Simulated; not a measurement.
## How settings change the result for random alloy of the zinc-blende GaP-InP line, x = 0.75 (64 atoms)

One fixed geometry of random alloy of the zinc-blende GaP-InP line, x = 0.75 (64 atoms) is solved on a ladder of settings. A setting counts as converged where the r.m.s. difference of forces stays under 1 % of the r.m.s. force.

Method: Kohn-Sham DFT, PBE, PAW (set soft_2), plane waves.

Most raw output is cut from this account.

## Step 1: Set-up

The cell holds 64 atoms: 8 Ga, 32 P and 24 In. Cell: a = 11.695 Å, b = 11.695 Å, c = 11.695 Å, α = 90.0°, β = 90.0°, γ = 90.0°. It derives from GaP and InP. Zinc-blende GaP-InP: 64 atoms, 24 of 32 Ga sites given to In at random, cell and internal coordinates interpolated linearly between the end members (Vegard's rule); not relaxed, displaced by a Gaussian of 0.02 Å. Lattice constants are starting values near those of PBE.

Limits known from the start: The host structure and its lattice constant were typed by rule, without a check against the phase diagram. The Brillouin zone is sampled at Γ only, in a cell whose shortest periodic width is 12 Å.

## Step 2: Plane-wave single point

The first run fixes the reference, at a cutoff of 420 eV.

Input file input.yaml:

```yaml
crystal:
  lattice:
    - [11.695, 0.0, 0.0]
    - [0.0, 11.695, 0.0]
    - [0.0, 0.0, 11.695]
  atoms:
    - { symbol: Ga, position: [0.00278, 0.99895, 0.9991] }
    - { symbol: P, position: [0.12317, 0.12648, 0.12106] }
    - { symbol: In, position: [0.00298, 0.2487, 0.25055] }
    - { symbol: P, position: [0.12457, 0.3775, 0.37148] }
    - { symbol: In, position: [0.24945, 0.99934, 0.25194] }
    - { symbol: P, position: [0.37312, 0.12471, 0.3735] }
    - { symbol: Ga, position: [0.25007, 0.251, 0.99812] }
    - { symbol: P, position: [0.37696, 0.37654, 0.12586] }
[... 52 atom lines left out ...]
    - { symbol: In, position: [0.74782, 0.50054, 0.75086] }
    - { symbol: P, position: [0.87721, 0.62481, 0.87394] }
    - { symbol: In, position: [0.75096, 0.75041, 0.50048] }
    - { symbol: P, position: [0.87487, 0.87698, 0.62563] }
kpoints:
  mp_grid: { grid: [1, 1, 1] }
hamiltonian:
  xc: pbe
scf:
  occupations: { method: fermi_dirac, width: 0.05 }
output:
  forces: true
  stress: true
  populations: intrinsic
  dos:
    method: { smearing: { sigma: 0.1 } }
    de: 0.1
    projected: { site_lists: { Ga: [Ga], In: [In], P: [P] } }
  eigenvalues: true
  write_density: true
  write_potential: true
  volumetric_format: npy
  elf: true
```

The run is started by

```bash
$ dft run input.yaml --threads 4 --pin off --max-ram 8192MiB --backend cpu --events-out ev --progress --plain --runs-dir out
```

Elapsed: 24 s, on 4 threads of Arm Neoverse V2, shared host; peak memory 1.9 GiB.

Read from the output:

```
free energy                                      : -188805.1791 eV
free energy per atom                             : -2950.0809 eV/atom
SCF cycles                                       : 8
pressure                                         : 0.7986 GPa
r.m.s. force component                           : 0.4703 eV/Å
longest force                                    : 1.617 eV/Å
Fermi energy                                     : 6.863 eV
gap (highest filled to lowest empty level) : 0.5644 eV
```

The r.m.s. force component of 0.47 eV/Å and the pressure of 0.80 GPa set the scale for the differences below.

## Step 3: Support functions medium

With localised support functions most steps grow linearly with size, though the diagonalisation grows faster unless the density matrix is cut; this run measures error and cost at this size.

This step: Kohn-Sham DFT, PBE, PAW (set soft_2), localised support functions (medium).

input.yaml, the sections that differ from step 2:

```yaml
scf:
  occupations: { method: fermi_dirac, width: 0.05 }
  eigensolver: { kind: { support_functions: { accuracy: medium } } }
  max_iter: 150
output:
  forces: true
  stress: true
  populations: true
  dos:
    method: { smearing: { sigma: 0.15 } }
    de: 0.1
    projected: { site_lists: { Ga: [Ga], In: [In], P: [P] } }
  eigenvalues: true
# crystal, kpoints, hamiltonian: as in step 2
```

Wall time 3.9 min (4 threads); peak memory 2.6 GiB; 15 min of CPU time.

The program notes that the band table was not solved further than the SCF left it and it switched symmetry off.

Keys that differ from the reference: support_functions.accuracy = "medium" and scf.max_iter = 150.

Forces differ from the reference by 0.25 meV/Å r.m.s., 0.053 % of their size, well within a tolerance of 1 %; the energy by -1.3 meV/atom. It took 3.9 min and 18 cycles; the reference's time can't be set against it, since the two runs asked for unlike analyses. The two runs also began from different starting densities, which bears on cycles and time.

## Step 4: RPW86 exchange with PBE correlation+rVV10

The model changes to rPW86 exchange with PBE correlation+rVV10: the semilocal functional is swapped along with the treatment of dispersion, so the differences belong to both.

This step: Kohn-Sham DFT, rPW86 exchange with PBE correlation+rVV10, PAW (set soft_2), plane waves.

input.yaml, the sections that differ from step 3:

```yaml
hamiltonian:
  xc: { exchange: rpw86, correlation: pbe }
  dispersion: rvv10
scf:
  occupations: { method: fermi_dirac, width: 0.05 }
output:
  forces: true
  stress: true
  populations: true
  dos:
    method: { smearing: { sigma: 0.1 } }
    de: 0.1
    projected: { site_lists: { Ga: [Ga], In: [In], P: [P] } }
  eigenvalues: true
# crystal, kpoints: as in step 3
```

Run time: 33 s. Hardware: 4 threads; peak memory 2.4 GiB.

Keys that differ from the reference: hamiltonian.dispersion = "rvv10", hamiltonian.xc removed, hamiltonian.xc.correlation = "pbe" and hamiltonian.xc.exchange = "rpw86".

Forces differ from the reference by 11 meV/Å r.m.s., 2.4 % of their size; the pressure by +0.63 GPa and the gap by -0.17 eV.

## Step 5: Functional revPBE

This functional strengthens the gradient correction of exchange, which tends to weaken binding against PBE.

This step: Kohn-Sham DFT, revPBE, PAW (set soft_2), plane waves.

input.yaml, the sections that differ from step 4:

```yaml
hamiltonian:
  xc: revpbe
output:
  forces: true
  stress: true
  populations: intrinsic
  dos:
    method: { smearing: { sigma: 0.08 } }
    de: 0.1
    projected: { site_lists: { Ga: [Ga], In: [In], P: [P] } }
  eigenvalues: true
# crystal, kpoints, scf: as in step 4
```

The job ended after 23 s (4 threads; peak memory 1.9 GiB; 89 s of CPU time).

Forces differ from the reference by 8.2 meV/Å r.m.s., 1.7 % of their size; the pressure by +1.3 GPa and the gap by +0.099 eV.

## Step 6: Cutoff 200 eV

A lower cutoff means fewer plane waves; the question is what that does to the forces. It goes from 420 to 200 eV.

This step: Kohn-Sham DFT, PBE, PAW (set soft_2), plane waves.

input.yaml: that of step 5 with these lines changed.

```diff
@@ -10,3 +10,3 @@
 hamiltonian:
-  xc: revpbe
+  xc: pbe
 scf:
@@ -16,3 +16,3 @@
   stress: true
-  populations: intrinsic
+  populations: true
   dos:
@@ -22 +22,3 @@
   eigenvalues: true
+basis:
+  ecutwfc: "200 eV"
```

Elapsed: 9.9 s, on 4 threads; peak memory 0.87 GiB.

The program notes that the cutoff lies under the one recommended for these potentials.

Forces differ from the reference by 28 meV/Å r.m.s., 5.9 % of their size, far over a tolerance of 1 %; the energy by +4431 meV/atom, the pressure by -0.22 GPa and the gap by +0.074 eV. The setting is coarser than the default on purpose.

## Step 7: Another try, on a changed input

The input is spoilt on purpose; the run shows how that looks.

input.yaml, the sections that differ from step 6:

```yaml
scf:
  occupations: { method: fermi_dirac, width: 0.05 }
  max_iter: 5
output:
  forces: true
# crystal, kpoints, hamiltonian: as in step 6
# basis: removed
```

Elapsed: 12 s, on 4 threads; peak memory 1.8 GiB.

Residual by cycle:

cycle, log10 residual and a bar from the least value:
```
        1       -1.8 ##############################
        2       -2.4 #######################
        3       -3.3 ###############
        4       -4.0 #########
        5       -4.8
```

The run stopped without converging, so none of its numbers is a property of the system.

After 5 cycles the residual stands at 1.4e-5. The cap of 5 cycles in the input ended the loop.

The program's message: “Error: did not converge after 5 iterations: dr2 = 1.44e-5 (threshold 1.00e-6), under the density mixer `msr1`, which `scf.mixing.algorithm: auto` chose by the deck's other keys (type `scf.mixing.algor …”

The fault in the input: too few SCF iterations (scf.max_iter = 5). The fix is to allow more cycles.

## Step 8: Changed: basis.xc_grid = 1

Changed here: basis.xc_grid = 1.

input.yaml, the sections that differ from step 7:

```yaml
scf:
  occupations: { method: fermi_dirac, width: 0.05 }
output:
  forces: true
  stress: true
  populations: true
  dos:
    method: { smearing: { sigma: 0.1 } }
    de: 0.1
    projected: { site_lists: { Ga: [Ga], In: [In], P: [P] } }
  eigenvalues: true
basis:
  xc_grid: 1
# crystal, kpoints, hamiltonian: as in step 7
```

Elapsed: 21 s, on 4 threads; peak memory 1.8 GiB; 81 s of CPU time.

Forces differ from the reference by 0.083 meV/Å r.m.s., 0.018 % of their size, well within a tolerance of 1 %.

## Step 9: The ladder side by side

Differences are against the plane-wave reference (Kohn-Sham DFT, PBE, PAW (set soft_2), plane waves), whose r.m.s. force component is 0.470 eV/Å. Energies are set beside the reference only for runs with its functional, potentials and electron count. The program adds a Pulay correction for the finite basis to its stress, so pressure follows the cutoff otherwise than in a code without one. Times are for 4 threads of Arm Neoverse V2, shared host. The reference's time includes ELF and grids, which some other runs skip.

| run | Δ force, r.m.s. (meV/Å) | share of r.m.s. force (%) | Δ energy (meV/atom) | Δ pressure (GPa) | Δ gap (eV) | cycles | time | host memory (GiB) |
| --- | --- | --- | --- | --- | --- | --- | --- | --- |
| reference | - | - | - | - | - | 8 | 24 s | 1.9 |
| support functions medium | 0.25 | 0.0533 | -1.32 | 0.0012 | 2.0e-4 | 18 | 3.9 min | 2.6 |
| rPW86 exchange with PBE correlation+rVV10 | 11.1 | 2.37 | - | 0.625 | -0.172 | 8 | 33 s | 2.4 |
| functional revPBE | 8.18 | 1.74 | - | 1.30 | 0.0988 | 8 | 23 s | 1.9 |
| cutoff 200 eV | 27.7 | 5.90 | 4431 | -0.220 | 0.0736 | 10 | 9.9 s | 0.87 |
| basis.xc_grid = 1 | 0.083 | 0.0177 | -0.0063 | 4.0e-4 | 0 | 8 | 21 s | 1.8 |

## Step 10: What the reference run shows

The comparisons rest on this run, so its electronic structure is set out here.

Length of the force by element:

```csv
element,coordination,atoms,mean length of the force (eV/Å),spread,least,most
Ga,all,8,0.194,0.105,0.045,0.341
In,all,24,0.334,0.170,0.0925,0.789
P,all,32,1.02,0.417,0.185,1.62
```

Intrinsic-atomic-orbital charges by element:

```csv
element,coordination,atoms,mean charge (e),spread,least,most
Ga,all,8,0.0876,0.0017,0.0857,0.0903
In,all,24,0.29,0.0019,0.285,0.293
P,all,32,-0.239,0.043,-0.298,-0.177
```

Charge against the make-up of the first shell:

| In neighbours of P | atoms | mean charge (e) |
| --- | --- | --- |
| 2 | 10 | -0.184 |
| 3 | 12 | -0.241 |
| 4 | 10 | -0.293 |

Density of states as counts of states in windows of 1 eV (from the Fermi level), total and the larger projections:

| from (eV) | to (eV) | total | P p | In p | In s | P s | In d | Ga d |
| --- | --- | --- | --- | --- | --- | --- | --- | --- |
| -16 | -15 | 0.4 | 0.0 | 0.0 | 0.0 | 0.0 | 0.0 | 0.4 |
| -15 | -14 | 319.6 | 1.6 | 0.4 | 0.1 | 2.3 | 235.8 | 79.2 |
| -14 | -12 | 0.0 | 0.0 | 0.0 | 0.0 | 0.0 | 0.0 | 0.0 |
| -12 | -11 | 2.6 | 0.0 | 0.1 | 0.8 | 1.4 | 0.0 | 0.0 |
| -11 | -10 | 41.0 | 1.2 | 7.1 | 5.2 | 22.1 | 1.4 | 0.1 |
| -10 | -9 | 20.5 | 0.1 | 4.3 | 0.2 | 13.4 | 1.0 | 0.1 |
| -9 | -7 | 0.0 | 0.0 | 0.0 | 0.0 | 0.0 | 0.0 | 0.0 |
| -7 | -6 | 15.5 | 6.9 | 0.8 | 3.6 | 0.1 | 0.0 | 0.0 |
| -6 | -5 | 30.0 | 13.5 | 1.8 | 9.1 | 2.2 | 0.2 | 0.0 |
| -5 | -4 | 4.5 | 2.0 | 0.3 | 1.4 | 0.5 | 0.0 | 0.0 |
| -4 | -3 | 55.2 | 31.9 | 11.6 | 3.5 | 2.5 | 0.4 | 0.0 |
| -3 | -2 | 16.8 | 11.2 | 3.6 | 0.2 | 0.1 | 0.1 | 0.0 |
| -2 | -1 | 64.0 | 48.8 | 10.2 | 0.0 | 0.0 | 0.6 | 0.1 |
| -1 | 0 | 6.0 | 5.4 | 0.3 | 0.0 | 0.0 | 0.1 | 0.0 |
| 0 | 1 | 5.1 | 0.4 | 0.5 | 1.3 | 1.6 | 0.0 | 0.0 |
| 1 | 2 | 18.6 | 3.6 | 4.3 | 2.2 | 2.9 | 0.1 | 0.0 |
| 2 | 3 | 45.5 | 10.5 | 10.5 | 9.0 | 5.6 | 0.1 | 0.0 |
| 3 | 4 | 15.5 | 4.7 | 4.5 | 1.9 | 0.2 | 0.0 | 0.0 |

The levels nearest the highest filled one (over half full), pooled over k-points and spins:

```
level less the highest filled one (eV)  occupation
                                -0.937           2
                                -0.924           2
                                -0.922           2
                               -0.0296        2.00
                                -0.026        2.00
                                     0        2.00
                                 0.564        0.01
                                  1.19           0
                                  1.28           0
                                  1.30           0
                                  1.40           0
                                  1.73           0
```

Valence density in the ac plane at fractional y = 0.000, with atoms of Ga and In within 0.2 Å of it. It is the smooth field of the valence electrons, not physical close to the nuclei.

Ten steps, logarithmic in the rise over the least value, from '0' (0 e/Å³) to '9' (34 e/Å³), each cell a mean:
```
862100000000012566410000000000136
221000000000001233210000000000012
000000000000000000000000000000000
000000011100000000000001111000000
000001145310000000000013543100000
000001379731000000000125775200000
000001268521000000000124664200000
000000112110000000000012332100000
000000000000000000000000000000000
110000000000001111100000000000001
431000000000002354310000000000113
962100000000013677420000000000138
852100000000012566410000000000137
211000000000001232110000000000012
000000000000000000000000000000000
000000111110000000000001111000000
000001245421000000000013443100000
000001467641000000000125775200000
000001356531000000000024665200000
000000123210000000000012332100000
000000000000000000000000000000000
100000000000000111100000000000001
431000000000002344210000000000113
972100000000013677420000000000138
```
Columns run along a (11.7 Å), rows up along c (11.7 Å). Atoms in or near the plane, at fractional coordinates: Ga at (0.00, 0.00), In at (0.25, 0.25), Ga at (0.00, 0.50), Ga at (0.25, 0.75), In at (0.50, 0.00), In at (0.75, 0.25), In at (0.50, 0.50), In at (0.75, 0.75).

ELF in the ac plane at fractional y = 0.000, with atoms of Ga and In within 0.2 Å of it. It is the smooth field of the valence electrons, not physical close to the nuclei.

Values, 13 rows by 16 columns, each cell a mean:
```
0.15 0.32 0.23 0.05 0.03 0.17 0.27 0.18 0.14 0.26 0.23 0.06 0.04 0.16 0.33 0.20
0.23 0.43 0.47 0.27 0.22 0.43 0.46 0.24 0.20 0.42 0.46 0.23 0.19 0.40 0.47 0.27
0.03 0.17 0.34 0.19 0.17 0.33 0.23 0.06 0.04 0.19 0.28 0.18 0.15 0.26 0.23 0.06
0.02 0.12 0.29 0.16 0.14 0.28 0.17 0.03 0.02 0.13 0.24 0.14 0.10 0.23 0.17 0.03
0.17 0.39 0.48 0.29 0.26 0.46 0.43 0.20 0.16 0.40 0.47 0.25 0.22 0.41 0.45 0.21
0.22 0.39 0.31 0.09 0.07 0.26 0.34 0.21 0.19 0.31 0.32 0.11 0.07 0.26 0.42 0.26
0.11 0.25 0.15 0.02 0.01 0.10 0.22 0.11 0.06 0.22 0.14 0.02 0.01 0.09 0.25 0.13
0.25 0.42 0.37 0.15 0.12 0.32 0.40 0.24 0.22 0.36 0.38 0.15 0.10 0.29 0.44 0.29
0.11 0.32 0.40 0.24 0.22 0.36 0.39 0.16 0.11 0.32 0.41 0.25 0.22 0.35 0.37 0.15
0.01 0.10 0.22 0.11 0.06 0.22 0.14 0.02 0.01 0.10 0.22 0.11 0.06 0.22 0.14 0.02
0.05 0.22 0.32 0.21 0.19 0.29 0.27 0.08 0.07 0.25 0.33 0.21 0.19 0.30 0.31 0.10
0.25 0.43 0.43 0.20 0.16 0.36 0.42 0.23 0.22 0.41 0.44 0.21 0.17 0.39 0.49 0.30
0.14 0.27 0.18 0.03 0.02 0.13 0.24 0.15 0.10 0.23 0.17 0.04 0.02 0.12 0.29 0.17
```
Columns run along a (11.7 Å), rows up along c (11.7 Å). Atoms in or near the plane, at fractional coordinates: Ga at (0.00, 0.00), In at (0.25, 0.25), Ga at (0.00, 0.50), Ga at (0.25, 0.75), In at (0.50, 0.00), In at (0.75, 0.25), In at (0.50, 0.50), In at (0.75, 0.75).

Mean intrinsic-atomic-orbital charges: Ga +0.09, In +0.29, P -0.24 e. Charges this small depend on the projection, at times even in sign. The charge on P changes by -0.054 e for each In neighbour that takes the place of another kind, on average.

(Part 1 of 2 ends here.)

[Logs are printed without paths, hosts, clocks, repeated set-up lines and the standing remarks that a program may print on its own settings, such as how far it seeks lower states.]

[Hosts, paths, dates, database ids (printed as entryN), source tags and the programs' standing remarks are cut or masked in the printed files.]
